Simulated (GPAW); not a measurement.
# Work function of Ti2NCl2 MXene monolayer at several levels, part 2 of 2

Wanted: work functions and dipole of Ti2NCl2 MXene monolayer, with the cost of each level.

GPAW 26.7.0; GPAW, PAW setups; layer in a repeated cell with vacuum, relaxation of atoms and in-plane cell (the session's first sound run).

So far, upper work function (eV): step 3 (plane waves, PBE) 4.29; step 6 (RPBE) 4.18; step 7 (GPAW, PAW setups) 4.56; step 8 (LDA) 4.57; step 9 (mode fd, grid spacing 0.18 Å, PBE, GPAW) 4.29.

## 10. Atomic orbitals: mode = "lcao"

Atom-centred orbitals end a few angstrom from the surface, which tests how much the density's tail matters.

The input, run.py:

```python
import json
import numpy as np
from ase import Atoms
from gpaw import GPAW

slab = Atoms(
    ['Cl', 'Ti', 'N', 'Ti', 'Cl'],
    positions=[
        [-0.00000, 1.85358, 7.00000],
        [1.60525, 0.92679, 8.69185],
        [0.00000, 0.00000, 9.71821],
        [-0.00000, 1.85358, 10.74458],
        [1.60525, 0.92679, 12.43644]],
    cell=[[3.2105, -0.0, 0.0], [-1.60525, 2.78038, 0.0], [0.0, 0.0, 19.4364]],
    pbc=[True, True, False])

slab.calc = GPAW(mode='lcao', basis='dzp', h=0.18, xc='PBE', kpts={'size': (12, 12, 1), 'gamma': True},
                 occupations={'name': 'fermi-dirac', 'width': 0.05}, nbands='120%',
                 convergence={'density': 1e-05}, maxiter=200,
                 poissonsolver={'dipolelayer': 'xy'},
                 symmetry={'tolerance': 1e-3}, txt='slab.txt')
result = {}
energy = slab.get_potential_energy()
fermi = slab.calc.get_fermi_level()
v = slab.calc.get_electrostatic_potential().mean((0, 1)) - fermi
n = slab.calc.get_pseudo_density().mean((0, 1))
L = slab.cell[2, 2]
z = np.arange(len(v)) * L / len(v)
low, high = slab.positions[:, 2].min(), slab.positions[:, 2].max()
below, above = np.interp([low - 4.8, high + 4.8], z, v)
slopes = [np.interp(x, z, np.gradient(v, z)) for x in (low - 4.8, high + 4.8)]
eps = np.array([[slab.calc.get_eigenvalues(k, s) for k in range(len(slab.calc.get_ibz_k_points()))]
                for s in range(slab.calc.get_number_of_spins())]) - fermi
top, bottom = eps[eps < 0].max(), eps[eps > 0].min()
dipole = slab.get_dipole_moment()[2]
print(f'energy {energy:.4f} eV, Fermi level {fermi:.4f} eV, dipole {dipole:.5f} e A')
print(f'potential 4.8 A off the faces, from the Fermi level: lower {below:.4f} eV, upper {above:.4f} eV')
print(f'slope of the potential there: lower {slopes[0]:.5f}, upper {slopes[1]:.5f} eV/A')
print(f'nearest levels on the mesh: {top:.4f} and {bottom:.4f} eV')
print('magnetic moment', round(slab.get_magnetic_moment(), 3))
result.update(energy=energy, fermi=fermi, dipole=dipole, below=below, above=above, slopes=slopes, edges=[top, bottom],
              z=z.tolist(), v=v.tolist(), n=n.tolist(), positions=slab.positions.tolist(),
              forces=slab.get_forces(apply_constraint=False).tolist(), moments=slab.get_magnetic_moments().tolist())
json.dump(result, open('result.json', 'w'))
```

Command:

```sh
OMP_NUM_THREADS=1 OPENBLAS_NUM_THREADS=1 python run.py
```

Wall time 4.2 min (1 thread of Intel Xeon Platinum 8488C (Sapphire Rapids), shared host); peak memory 0.3 GiB.

This step gave:

```yaml
levels_nearest_the_fermi_level_on_the_mesh: -0.01736, 0.009938 eV from the Fermi level
upper_work_function: 4.344 eV
lower_work_function: 4.355 eV
```

The electrostatic potential energy of an electron (without an applied field's), less the Fermi level, planar mean oscillates, so the rows of the table below give means over windows of 1.53 Å about each position, cut where the curve ends. Its maxima inside the range that stand out by 2 % of the span (Å: eV): 7.7: -4.18, 9.3: -9.88, 10.2: -9.88, 11.7: -4.18. Its minima: 7.0: -19.3, 8.7: -17.1, 9.7: -14.6, 10.7: -17.1, 12.4: -19.3.

Table of electrostatic potential energy of an electron (without an applied field's), less the Fermi level, planar mean by z; means over each step:

z (Å), electrostatic potential energy of an electron (without an applied field's), less the Fermi level, planar mean (eV) and a bar from the least value:
```
     0.77        4.4 ##############################
     2.29        4.4 ##############################
     3.82        4.4 ##############################
     5.35        3.9 #############################
     6.88       -9.4 #####
     8.41      -11.0 ##
     9.95      -12.3 
    11.47       -9.6 #####
    13.00       -5.7 ############
    14.53        4.3 ##############################
    16.06        4.3 ##############################
    17.59        4.3 ##############################
    19.12        4.3 ##############################
```

The upper face's work function is 4.344 eV, against 4.289 eV in the first plane-wave PBE run at this geometry.

## 11. Cost and result by level

Times are for 1 thread of Intel Xeon Platinum 8488C (Sapphire Rapids), shared host. The series side by side:

| no. | run | upper work function (eV) | lower work function (eV) | time | memory (GiB) |
| --- | --- | --- | --- | --- | --- |
| 1 | pw | 4.289 | 4.300 | 62 s | 0.25 |
| 2 | vdW DF2 | 4.801 | 4.811 | 72 s | 0.43 |
| 3 | revPBE | 4.180 | 4.191 | 60 s | 0.25 |
| 4 | RPBE | 4.181 | 4.192 | 61 s | 0.25 |
| 5 | optPBE vdW | 4.561 | 4.572 | 77 s | 0.43 |
| 6 | LDA | 4.568 | 4.579 | 54 s | 0.25 |
| 7 | fd | 4.290 | 4.301 | 2.6 min | 0.61 |
| 8 | lcao | 4.344 | 4.355 | 4.2 min | 0.3 |

## 12. Side by side

Results and costs are gathered.

This step: comparison of work functions, dipole and cost (GPAW 26.7.0).

Ladder, by row:

| step | code | work function, upper (eV) | work function, lower (eV) | dipole (e Å) | wall time (s) | peak memory (GiB) | threads |
| --- | --- | --- | --- | --- | --- | --- | --- |
| pw | GPAW | 4.289 | 4.3 | 5.46e-4 | 61.98 | 0.25 | 1 |
| vdW-DF2 | GPAW | 4.801 | 4.811 | 5.44e-4 | 72.06 | 0.43 | 1 |
| revPBE | GPAW | 4.18 | 4.191 | 5.46e-4 | 59.53 | 0.25 | 1 |
| RPBE | GPAW | 4.181 | 4.192 | 5.46e-4 | 60.8 | 0.25 | 1 |
| optPBE-vdW | GPAW | 4.561 | 4.572 | 5.45e-4 | 76.87 | 0.43 | 1 |
| LDA | GPAW | 4.568 | 4.579 | 5.48e-4 | 53.94 | 0.25 | 1 |
| fd | GPAW | 4.29 | 4.301 | 5.21e-4 | 157 | 0.61 | 1 |
| lcao | GPAW | 4.344 | 4.355 | 5.21e-4 | 253.3 | 0.3 | 1 |

## 13. A changed run

One more run, with changed settings.

This step: GPAW, PAW setups; slab in vacuum (GPAW 26.7.0).

run.py: that of step 10 with these lines changed.

```diff
@@ -3,3 +3,3 @@
 from ase import Atoms
-from gpaw import GPAW
+from gpaw import GPAW, PW
 
@@ -16,5 +16,5 @@
 
-slab.calc = GPAW(mode='lcao', basis='dzp', h=0.18, xc='PBE', kpts={'size': (12, 12, 1), 'gamma': True},
-                 occupations={'name': 'fermi-dirac', 'width': 0.05}, nbands='120%',
-                 convergence={'density': 1e-05}, maxiter=200,
+slab.calc = GPAW(mode=PW(500), xc='pbe96', kpts={'size': (12, 12, 1), 'gamma': True},
+                 occupations={'name': 'fermi-dirac', 'width': 0.05}, nbands='160%',
+                 convergence={'density': 1e-05}, maxiter=75,
                  poissonsolver={'dipolelayer': 'xy'},
```

Elapsed: 0.63 s, on 1 thread; peak memory 0.1 GiB.

The program refused the input before any cycle.

The program's message: “NameError: Unknown functional: pbe96.”

The change that led to it: xc = "pbe96".

## 14. Summary of results

* work function, upper and lower face: 4.289 and 4.300 eV
* dipole along the normal: 5.5e-4 e Å

With plane waves and PBE the work function is 4.29 eV on the upper face and 4.30 eV on the lower. Over the sound runs of the table the upper face's work function spans 4.180 (revPBE) to 4.801 eV (vdW-DF2). The starting lattice was a guess from atomic radii; the relaxation moved it by 6 %. The small printed dipole stands for a step of -11 meV from the lower to the upper face, and the probes find -11 meV; values this small are near the numerical noise of both. The cell holds an odd number of electrons, so without spin polarisation it must come out metallic and without a moment, whatever its true state. The layer's cell and atoms come from the relaxation; spin-orbit coupling and temperature are left out.

[Logs are printed without paths, hosts, clocks, repeated set-up lines and the standing remarks that a program may print on its own settings, such as how far it seeks lower states.]

[Hosts, paths, dates, database ids (printed as entryN), source tags and the programs' standing remarks are cut or masked in the printed files.]
